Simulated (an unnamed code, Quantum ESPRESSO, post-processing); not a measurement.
# 1T-CaBr2, layer by layer, part 7 of 7

Aim: screening, gap and ionisation potential of 1T-CaBr2 against the number of layers.

Quantum ESPRESSO 7.5; plane-wave DFT, RPBE, GBRV ultrasoft pseudopotentials made under PBE; geometry by the unnamed code with PAW datasets.

So far. Step 14 (Bands along a path, 2 layers: no field): Along this path the valence top lies between K and Γ and the conduction bottom at M. Step 20 (Potential by pp.x, 3 layers): The slope in the vacuum is 0.100 eV/Å for an applied 0.10 V/Å, as it should be.

## (21) Band structure, 3 layers: no field

File n3.f0.bands.in:

```
&control
  prefix = 'n3.f0.bands'
  outdir = './out'
  pseudo_dir = './pseudo'
  calculation = 'bands'
  tefield = .true.
  dipfield = .true.
/
&system
  ibrav = 0
  nat = 9
  ntyp = 2
  ecutwfc = 40
  ecutrho = 200
  input_dft = 'rpbe'
  occupations = 'smearing'
  smearing = 'fd'
  degauss = 0.004
  edir = 3
  emaxpos = 0.97
  eopreg = 0.04
  eamp = 0.0
  nbnd = 40
/
&electrons
  conv_thr = 1e-07
  mixing_beta = 0.4
  electron_maxstep = 120
  mixing_mode = 'local-TF'
/
ATOMIC_SPECIES
  Br  79.9040  br_pbe_v1.4.uspp.F.UPF
  Ca  40.0780  ca_pbe_v1.uspp.F.UPF
CELL_PARAMETERS angstrom
  4.21279030481760 0.00000000000000 -0.00000000000000
  -2.10639515240880 3.64838342478883 -0.00000000000000
  -0.00000000000000 -0.00000000000000 32.67177512950000
ATOMIC_POSITIONS crystal
  Br  0.666666666667 0.333333333333 0.260107031128
  Ca  0.000000000000 -0.000000000000 0.308440672184
  Br  0.333333333333 0.666666666667 0.356556738400
  Br  0.666666666667 0.333333333333 0.451945790603
  Ca  0.000000000000 -0.000000000000 0.500000220651
  Br  0.333333333333 0.666666666667 0.548054656883
  Br  0.666666666667 0.333333333333 0.643443026819
  Ca  -0.000000000000 0.000000000000 0.691559107703
  Br  0.333333333333 0.666666666667 0.739892755630
K_POINTS crystal_b
4
  0.0000000000 0.0000000000 0.0000000000 12
  0.5000000000 0.0000000000 0.0000000000 12
  0.3333333333 0.3333333333 0.0000000000 12
  0.0000000000 0.0000000000 0.0000000000 1
```

Started as:

```sh
cp -r out/n3.f0.save out/n3.f0.bands.save
cp out/n3.f0.xml out/n3.f0.bands.xml
OMP_NUM_THREADS=1 mpirun -n 4 pw.x -nk 4 -in n3.f0.bands.in > n3.f0.bands.out
```

What it wrote:

```text
[banner, memory and clock lines left out]
Program PWSCF v.7.5 starts

          URL

     Presently no symmetry can be used with electric field

     IMPORTANT: XC functional enforced from input :
     Exchange-correlation= RPBE
                           (   1   4  44   4   0   0   0)
     Any further DFT definition will be discarded
     Please, verify this is what you really want

     Atomic positions and unit cell read from directory:
     ./out/n3.f0.bands.save/

     G-vector sticks info

     bravais-lattice index     =            0
     lattice parameter (alat)  =       7.9610  a.u.
     unit-cell volume          =    3388.7509 (a.u.)^3
     number of atoms/cell      =            9
     number of atomic types    =            2
     number of electrons       =        72.00
     number of Kohn-Sham states=           40
     kinetic-energy cutoff     =      40.0000  Ry
     charge density cutoff     =     200.0000  Ry
     Exchange-correlation= RPBE
                           (   1   4  44   4   0   0   0)

     celldm(1)=   7.961020  celldm(2)=   0.000000  celldm(3)=   0.000000
     celldm(4)=   0.000000  celldm(5)=   0.000000  celldm(6)=   0.000000

     crystal axes: (cart. coord. in units of alat)
               a(1) = (   1.000000   0.000000  -0.000000 )
               a(2) = (  -0.500000   0.866025  -0.000000 )
               a(3) = (  -0.000000  -0.000000   7.755377 )

     reciprocal axes: (cart. coord. in units 2 pi/alat)
               b(1) = (  1.000000  0.577350  0.000000 )
               b(2) = (  0.000000  1.154701  0.000000 )
               b(3) = (  0.000000  0.000000  0.128943 )

     PseudoPot. # 1 for Br read from file:
     ./pseudo/br_pbe_v1.4.uspp.F.UPF
     Pseudo is Ultrasoft + core correction, Zval =  7.0
     Generated by new atomic code, or converted to UPF format
     Using radial grid of  879 points,  6 beta functions with:
                l(1) =   0
                l(2) =   0
                l(3) =   1
                l(4) =   1
                l(5) =   2
                l(6) =   2
     Q(r) pseudized with  8 coefficients,  rinner =    1.100   1.100   1.100
                                                       1.100   1.100

     PseudoPot. # 2 for Ca read from file:
     ./pseudo/ca_pbe_v1.uspp.F.UPF
     Pseudo is Ultrasoft + core correction, Zval = 10.0
     Generated by new atomic code, or converted to UPF format
     Using radial grid of  845 points,  6 beta functions with:
                l(1) =   0
                l(2) =   0
                l(3) =   1
                l(4) =   1
                l(5) =   2
                l(6) =   2
     Q(r) pseudized with  8 coefficients,  rinner =    1.500   1.500   1.500
                                                       1.500   1.500

     atomic species   valence    mass     pseudopotential
     Br                7.00    79.90400     Br( 1.00)
     Ca               10.00    40.07800     Ca( 1.00)

     No symmetry found

   Cartesian axes

     site n.     atom                  positions (alat units)
         1        Br     tau(   1) = (   0.5000000   0.2886751   2.0172280  )
         2        Ca     tau(   2) = (   0.0000000   0.0000000   2.3920736  )
         3        Br     tau(   3) = (  -0.0000000   0.5773503   2.7652318  )
         4        Br     tau(   4) = (   0.5000000   0.2886751   3.5050098  )
         5        Ca     tau(   5) = (   0.0000000   0.0000000   3.8776900  )
         6        Br     tau(   6) = (  -0.0000000   0.5773503   4.2503702  )
         7        Br     tau(   7) = (   0.5000000   0.2886751   4.9901430  )
         8        Ca     tau(   8) = (  -0.0000000   0.0000000   5.3633013  )
         9        Br     tau(   9) = (  -0.0000000   0.5773503   5.7381469  )

     number of k points=    37  Fermi-Dirac smearing, width (Ry)=  0.0040
                       cart. coord. in units 2pi/alat
        k(    1) = (   0.0000000   0.0000000   0.0000000), wk =   0.0540541
        k(    2) = (   0.0416667   0.0240563   0.0000000), wk =   0.0540541
        k(    3) = (   0.0833333   0.0481125   0.0000000), wk =   0.0540541
        k(    4) = (   0.1250000   0.0721688   0.0000000), wk =   0.0540541
        k(    5) = (   0.1666667   0.0962250   0.0000000), wk =   0.0540541
        k(    6) = (   0.2083333   0.1202813   0.0000000), wk =   0.0540541
        k(    7) = (   0.2500000   0.1443376   0.0000000), wk =   0.0540541
        k(    8) = (   0.2916667   0.1683938   0.0000000), wk =   0.0540541
        k(    9) = (   0.3333333   0.1924501   0.0000000), wk =   0.0540541
        k(   10) = (   0.3750000   0.2165064   0.0000000), wk =   0.0540541
        k(   11) = (   0.4166667   0.2405626   0.0000000), wk =   0.0540541
        k(   12) = (   0.4583333   0.2646189   0.0000000), wk =   0.0540541
        k(   13) = (   0.5000000   0.2886751   0.0000000), wk =   0.0540541
        k(   14) = (   0.4861111   0.3127314   0.0000000), wk =   0.0540541
        k(   15) = (   0.4722222   0.3367877   0.0000000), wk =   0.0540541
        k(   16) = (   0.4583333   0.3608439   0.0000000), wk =   0.0540541
        k(   17) = (   0.4444444   0.3849002   0.0000000), wk =   0.0540541
        k(   18) = (   0.4305556   0.4089564   0.0000000), wk =   0.0540541
        k(   19) = (   0.4166667   0.4330127   0.0000000), wk =   0.0540541
        k(   20) = (   0.4027778   0.4570690   0.0000000), wk =   0.0540541
        k(   21) = (   0.3888889   0.4811252   0.0000000), wk =   0.0540541
        k(   22) = (   0.3750000   0.5051815   0.0000000), wk =   0.0540541
        k(   23) = (   0.3611111   0.5292377   0.0000000), wk =   0.0540541
        k(   24) = (   0.3472222   0.5532940   0.0000000), wk =   0.0540541
        k(   25) = (   0.3333333   0.5773503   0.0000000), wk =   0.0540541
        k(   26) = (   0.3055556   0.5292377   0.0000000), wk =   0.0540541
        k(   27) = (   0.2777778   0.4811252   0.0000000), wk =   0.0540541
        k(   28) = (   0.2500000   0.4330127   0.0000000), wk =   0.0540541
        k(   29) = (   0.2222222   0.3849002   0.0000000), wk =   0.0540541
        k(   30) = (   0.1944444   0.3367877   0.0000000), wk =   0.0540541
        k(   31) = (   0.1666667   0.2886751   0.0000000), wk =   0.0540541
        k(   32) = (   0.1388889   0.2405626   0.0000000), wk =   0.0540541
        k(   33) = (   0.1111111   0.1924501   0.0000000), wk =   0.0540541
        k(   34) = (   0.0833333   0.1443376   0.0000000), wk =   0.0540541
        k(   35) = (   0.0555556   0.0962250   0.0000000), wk =   0.0540541
        k(   36) = (   0.0277778   0.0481125   0.0000000), wk =   0.0540541
        k(   37) = (   0.0000000   0.0000000   0.0000000), wk =   0.0540541

[...]
-14.4303 -14.4297  -3.8324  -3.7829  -3.7697  -3.5807  -3.4263  -3.2881
    -3.0699  -3.0606  -2.9892  -2.8118  -2.7500  -2.6999  -2.5922  -2.5625
    -2.4664  -2.4655  -2.3448  -2.2998   3.5606   3.6083   3.6502   4.4914

          k = 0.3889 0.4811 0.0000 ( 14514 PWs)   bands (ev):

   -40.7779 -40.7778 -40.7767 -21.8174 -21.8174 -21.8173 -21.7827 -21.7826
   -21.7822 -21.7783 -21.7764 -21.7763 -14.5003 -14.4891 -14.4721 -14.4582
   -14.4304 -14.4302  -3.7792  -3.7318  -3.7252  -3.5686  -3.4226  -3.2918
    -3.1501  -3.1410  -3.0787  -2.8344  -2.7454  -2.7118  -2.5972  -2.5746
    -2.4761  -2.4665  -2.3425  -2.3146   3.6866   3.7326   3.7711   4.4285

          k = 0.3750 0.5052 0.0000 ( 14516 PWs)   bands (ev):

   -40.7779 -40.7778 -40.7766 -21.8137 -21.8137 -21.8136 -21.7876 -21.7875
   -21.7873 -21.7780 -21.7761 -21.7760 -14.4924 -14.4844 -14.4701 -14.4607
   -14.4302 -14.4301  -3.7243  -3.6784  -3.6770  -3.5573  -3.4217  -3.3014
    -3.2282  -3.2166  -3.1610  -2.8568  -2.7303  -2.7222  -2.6036  -2.5878
    -2.4861  -2.4679  -2.3407  -2.3275   3.8117   3.8604   3.8977   4.3658

          k = 0.3611 0.5292 0.0000 ( 14504 PWs)   bands (ev):

   -40.7778 -40.7777 -40.7766 -21.8098 -21.8098 -21.8097 -21.7926 -21.7925
   -21.7923 -21.7778 -21.7759 -21.7758 -14.4850 -14.4801 -14.4695 -14.4641
   -14.4296 -14.4295  -3.6733  -3.6305  -3.6218  -3.5466  -3.4243  -3.3346
    -3.3017  -3.2653  -3.2274  -2.8752  -2.7304  -2.7078  -2.6131  -2.6013
    -2.4929  -2.4712  -2.3400  -2.3374   3.9289   3.9879   4.0279   4.3099

          k = 0.3472 0.5533 0.0000 ( 14500 PWs)   bands (ev):

   -40.7778 -40.7777 -40.7765 -21.8058 -21.8057 -21.8056 -21.7973 -21.7972
   -21.7970 -21.7777 -21.7758 -21.7757 -14.4784 -14.4763 -14.4705 -14.4681
   -14.4290 -14.4289  -3.6366  -3.5855  -3.5775  -3.5297  -3.4291  -3.3928
    -3.3638  -3.2794  -3.2693  -2.8872  -2.7359  -2.6798  -2.6282  -2.6136
    -2.4935  -2.4774  -2.3428  -2.3406   4.0218   4.1065   4.1590   4.2767

          k = 0.3333 0.5774 0.0000 ( 14508 PWs)   bands (ev):

   -40.7778 -40.7777 -40.7765 -21.8019 -21.8018 -21.8015 -21.8015 -21.8014
   -21.8013 -21.7777 -21.7758 -21.7757 -14.4730 -14.4730 -14.4728 -14.4727
   -14.4287 -14.4286  -3.6238  -3.5640  -3.5640  -3.5079  -3.4298  -3.4298
    -3.3924  -3.2828  -3.2828  -2.8914  -2.7378  -2.6501  -2.6501  -2.6209
    -2.4866  -2.4866  -2.3428  -2.3428   4.0566   4.1675   4.2668   4.2969

          k = 0.3056 0.5292 0.0000 ( 14518 PWs)   bands (ev):

   -40.7778 -40.7777 -40.7766 -21.8088 -21.8087 -21.8086 -21.7935 -21.7934
   -21.7932 -21.7778 -21.7759 -21.7758 -14.4838 -14.4825 -14.4671 -14.4656
   -14.4305 -14.4304  -3.6567  -3.6213  -3.5996  -3.5525  -3.4275  -3.3542
    -3.3080  -3.2643  -3.2344  -2.8740  -2.7293  -2.7126  -2.6436  -2.5727
    -2.5039  -2.4547  -2.3499  -2.3256   3.9977   4.0886   4.1633   4.1655

          k = 0.2778 0.4811 0.0000 ( 14498 PWs)   bands (ev):

   -40.7780 -40.7779 -40.7767 -21.8129 -21.8129 -21.8128 -21.7862 -21.7862
   -21.7861 -21.7775 -21.7760 -21.7759 -14.4995 -14.4971 -14.4645 -14.4624
   -14.4365 -14.4364  -3.7132  -3.6591  -3.6540  -3.5763  -3.4360  -3.3158
    -3.1808  -3.1689  -3.1283  -2.8245  -2.7975  -2.6964  -2.6438  -2.5780
    -2.4411  -2.4293  -2.3386  -2.2891   3.9225   4.0022   4.0358   4.0459

          k = 0.2500 0.4330 0.0000 ( 14504 PWs)   bands (ev):

   -40.7783 -40.7782 -40.7770 -21.8136 -21.8135 -21.8134 -21.7840 -21.7827
   -21.7826 -21.7737 -21.7735 -21.7734 -14.5253 -14.5143 -14.4726 -14.4616
   -14.4437 -14.4430  -3.7416  -3.6657  -3.6440  -3.5935  -3.4481  -3.2991
    -3.0642  -3.0486  -3.0084  -2.8886  -2.7513  -2.6661  -2.6421  -2.5771
    -2.4485  -2.3363  -2.2786  -2.2398   3.8673   3.9064   3.9316   3.9460

          k = 0.2222 0.3849 0.0000 ( 14492 PWs)   bands (ev):

   -40.7787 -40.7786 -40.7775 -21.8104 -21.8103 -21.8103 -21.7858 -21.7840
   -21.7839 -21.7678 -21.7677 -21.7674 -14.5604 -14.5380 -14.4938 -14.4700
   -14.4474 -14.4415  -3.7276  -3.6370  -3.5939  -3.5851  -3.4555  -3.2734
    -2.9876  -2.9626  -2.9383  -2.8843  -2.7279  -2.6531  -2.5681  -2.5231
    -2.4859  -2.2259  -2.1987  -2.1834   3.8091   3.8210   3.8507   3.8536

          k = 0.1944 0.3368 0.0000 ( 14498 PWs)   bands (ev):

   -40.7793 -40.7792 -40.7780 -21.8038 -21.8037 -21.8036 -21.7890 -21.7871
   -21.7870 -21.7619 -21.7618 -21.7613 -14.6035 -14.5704 -14.5257 -14.4808
   -14.4481 -14.4354  -3.6794  -3.6139  -3.5388  -3.5351  -3.4215  -3.2290
    -3.0299  -2.8847  -2.8471  -2.7950  -2.7731  -2.5540  -2.5306  -2.4702
    -2.4422  -2.1467  -2.1171  -2.0996   3.7374   3.7534   3.7725   3.8479

          k = 0.1667 0.2887 0.0000 ( 14506 PWs)   bands (ev):

   -40.7799 -40.7798 -40.7786 -21.7943 -21.7942 -21.7940 -21.7930 -21.7909
   -21.7908 -21.7566 -21.7565 -21.7560 -14.6520 -14.6102 -14.5643 -14.4895
   -14.4475 -14.4281  -3.6311  -3.6062  -3.5540  -3.4414  -3.3050  -3.1592
    -2.9918  -2.8260  -2.7945  -2.7684  -2.7334  -2.5455  -2.4495  -2.3731
    -2.3464  -2.1094  -2.0435  -1.9927   3.6954   3.7077   3.7196   3.8693

          k = 0.1389 0.2406 0.0000 ( 14464 PWs)   bands (ev):

   -40.7805 -40.7804 -40.7792 -21.7972 -21.7951 -21.7950 -21.7829 -21.7828
   -21.7826 -21.7523 -21.7522 -21.7516 -14.7022 -14.6537 -14.6060 -14.4959
   -14.4461 -14.4205  -3.6799  -3.6113  -3.5202  -3.3314  -3.1726  -3.0693
    -2.8539  -2.7852  -2.7573  -2.7052  -2.7030  -2.5222  -2.3484  -2.2732
    -2.2462  -2.0967  -1.9864  -1.8948   3.6805   3.6896   3.6963   3.8996

          k = 0.1111 0.1925 0.0000 ( 14436 PWs)   bands (ev):

   -40.7811 -40.7810 -40.7799 -21.8014 -21.7992 -21.7991 -21.7710 -21.7709
   -21.7705 -21.7488 -21.7487 -21.7480 -14.7504 -14.6967 -14.6470 -14.5005
   -14.4444 -14.4134  -3.7684  -3.6345  -3.4766  -3.2103  -3.0421  -2.9784
    -2.7666  -2.7186  -2.6928  -2.6385  -2.5856  -2.4540  -2.2604  -2.1805
    -2.1518  -2.1093  -1.9529  -1.8147   3.6875   3.6978   3.7044   3.9133

          k = 0.0833 0.1443 0.0000 ( 14392 PWs)   bands (ev):

   -40.7817 -40.7816 -40.7804 -21.8052 -21.8030 -21.8029 -21.7599 -21.7598
   -21.7593 -21.7461 -21.7460 -21.7453 -14.7927 -14.7351 -14.6836 -14.5036
   -14.4427 -14.4073  -3.8522  -3.6696  -3.4542  -3.0735  -2.9189  -2.8945
    -2.7533  -2.7018  -2.6791  -2.4300  -2.4180  -2.3346  -2.2125  -2.1247
    -2.1023  -2.0696  -1.9471  -1.7590   3.7168   3.7286   3.7368   3.8670

          k = 0.0556 0.0962 0.0000 ( 14354 PWs)   bands (ev):

   -40.7821 -40.7820 -40.7808 -21.8082 -21.8059 -21.8058 -21.7508 -21.7507
   -21.7501 -21.7443 -21.7442 -21.7435 -14.8256 -14.7654 -14.7124 -14.5056
   -14.4413 -14.4026  -3.9183  -3.7044  -3.4487  -2.9233  -2.8210  -2.8118
    -2.7473  -2.6960  -2.6722  -2.3371  -2.2730  -2.1752  -2.1641  -2.0910
    -2.0445  -2.0087  -1.9662  -1.7312   3.7070   3.7586   3.7802   3.7861

          k = 0.0278 0.0481 0.0000 ( 14314 PWs)   bands (ev):

   -40.7824 -40.7823 -40.7811 -21.8101 -21.8078 -21.8077 -21.7449 -21.7448
   -21.7441 -21.7432 -21.7431 -21.7424 -14.8465 -14.7847 -14.7309 -14.5067
   -14.4403 -14.3996  -3.9602  -3.7291  -3.4506  -2.7776  -2.7615  -2.7530
    -2.7251  -2.6955  -2.6697  -2.4261  -2.1605  -2.0723  -2.0415  -2.0377
    -2.0118  -1.9866  -1.9712  -1.7286   3.5293   3.7198   3.8093   3.8237

          k = 0.0000 0.0000 0.0000 ( 14345 PWs)   bands (ev):

   -40.7825 -40.7824 -40.7812 -21.8108 -21.8085 -21.8084 -21.7428 -21.7428
   -21.7427 -21.7427 -21.7420 -21.7420 -14.8537 -14.7913 -14.7373 -14.5071
   -14.4400 -14.3986  -3.9745  -3.7379  -3.4522  -2.7502  -2.7502  -2.6966
    -2.6966  -2.6700  -2.6700  -2.5088  -2.1011  -2.0542  -2.0542  -1.9932
    -1.9932  -1.9593  -1.9593  -1.7339   3.4574   3.6670   3.8251   3.8251

     XML data file, pseudopotentials, collected wavefunctions

Note: The following floating-point exceptions are signalling: IEEE_UNDERFLOW_FLAG
Note: The following floating-point exceptions are signalling: IEEE_UNDERFLOW_FLAG
Note: The following floating-point exceptions are signalling: IEEE_UNDERFLOW_FLAG
Note: The following floating-point exceptions are signalling: IEEE_UNDERFLOW_FLAG
[key lines of the parts left out:]
Dipole field          0.0000 Ry au,
```

This step gave:

```
dipole along the normal              : 0 e·Å
valence top, on the run's zero       : -1.728 eV
conduction bottom, on the run's zero : 3.024 eV
gap by band count                    : 4.752 eV
```

Band numbers count within the set of bands kept for display. The electronic bands at the labelled points (eV, zero at the highest filled level of the SCF mesh; v1 is the highest filled band, c1 the lowest empty one):

| point | v4 | v3 | v2 | v1 | c1 | c2 | c3 | c4 |
| --- | --- | --- | --- | --- | --- | --- | --- | --- |
| Γ | -0.26 | -0.23 | -0.23 | 0.00 | 5.19 | 5.40 | 5.56 | 5.56 |
| halfway | -0.46 | -0.40 | -0.28 | -0.17 | 5.09 | 5.15 | 5.22 | 6.06 |
| M | -0.77 | -0.74 | -0.62 | -0.49 | 4.76 | 4.83 | 4.91 | 6.49 |
| halfway | -0.73 | -0.72 | -0.61 | -0.55 | 5.17 | 5.22 | 5.27 | 6.28 |
| K | -0.75 | -0.75 | -0.61 | -0.61 | 5.79 | 5.90 | 6.00 | 6.03 |
| halfway | -0.61 | -0.38 | -0.31 | -0.26 | 5.43 | 5.44 | 5.45 | 5.60 |
| Γ | -0.26 | -0.23 | -0.23 | 0.00 | 5.19 | 5.40 | 5.56 | 5.56 |

Along this path the valence top lies near Γ and the conduction bottom at M.

## (22) Polarisability from the dipole between 0 and 0.1 V/A, 3 layers

This step gave:

```
polarisability a cell      : 15.32 Å³
sheet polarisability 4πα/A : 12.53 Å
```

Table of change of the potential energy, second field less first by z:

| z (Å) | change of the potential energy, second field less first (eV) |
| --- | --- |
| 0 | -0.503 |
| 2 | -0.807 |
| 4 | -0.607 |
| 6 | -0.408 |
| 8 | -0.262 |
| 10 | -0.215 |
| 12 | -0.167 |
| 14 | -0.0592 |
| 16 | -0.0114 |
| 18 | 0.0398 |
| 20 | 0.141 |
| 22 | 0.194 |
| 24 | 0.248 |
| 26 | 0.345 |
| 28 | 0.540 |
| 30 | 0.740 |
| 32 | 0.465 |

## (23) The series side by side

All levels:

```
   level  sheet polarisability (Å)  gap without a field (eV)  vacuum over the valence top of the mesh (eV)
 1 layer                     4.217                     5.151                                         7.559
2 layers                     8.407                     4.873                                         7.406
3 layers                     12.53                     4.752                                         7.293
```

## (24) A check by hand

From 2 to 3 layers, over the growth of the distance between the outermost mean planes: (12.528 − 8.407) Å / 6.242 Å = 0.660 = 1 − 1/ε, so ε = 2.9.

## (25) What came out

```json
{
  "4πα/A of 1 layer": "4.22 Å",
  "gap along the path, 1 layer": "5.15 eV",
  "Kohn-Sham ionisation potential, 1 layer": "7.55 eV",
  "4πα/A of 2 layers": "8.41 Å",
  "gap along the path, 2 layers": "4.87 eV",
  "Kohn-Sham ionisation potential, 2 layers": "7.38 eV",
  "4πα/A of 3 layers": "12.53 Å",
  "gap along the path, 3 layers": "4.75 eV",
  "Kohn-Sham ionisation potential, 3 layers": "7.29 eV"
}
```

In words: The sheet polarisability 4πα/A grows as 4.22, 8.41 and 12.53 Å for 1, 2 and 3 layers (RPBE, GBRV ultrasoft (made under PBE)). The last layer adds 6.24 Å between the outermost mean planes and 4.12 Å of 4πα/A; 1 − 1/ε = 0.660 gives ε = 2.9 along the normal for the stacked crystal at this spacing. The gap runs 5.15, 4.87 and 4.75 eV, falling with each layer as bands that reach between the layers split. The single layer was relaxed under plain PBE (a = 4.277 Å), the stacks with a dispersion correction (a = 4.210 Å for two layers), so the first step mixes stacking with a strain of -1.6 %. The nearest atoms of neighbouring layers lie 3.95 Å apart. On the path the edges lie as follows: between K and Γ to M for 1, between K and Γ to M for 2 and near Γ to M for 3 (valence top to conduction bottom, by number of layers). One stacking was chosen. The ions are clamped in the field. Semilocal gaps are too small and shrink less with thickness than quasiparticle gaps, which also feel the screening by neighbours. Spin-orbit coupling is left out; depending on the atoms that carry the levels of interest, it can split and shift them by tens to hundreds of meV.

[Logs are printed without paths, hosts, clocks, repeated set-up lines and the standing remarks that a program may print on its own settings, such as how far it seeks lower states.]

[Hosts, paths, dates, database ids (printed as entryN), source tags and the programs' standing remarks are cut or masked in the printed files.]

[Maps of the electrostatic potential energy from the unnamed code leave out the sawtooth potential of an applied field or a dipole correction, so their vacuum need not be flat; planar profiles and work functions include it.]
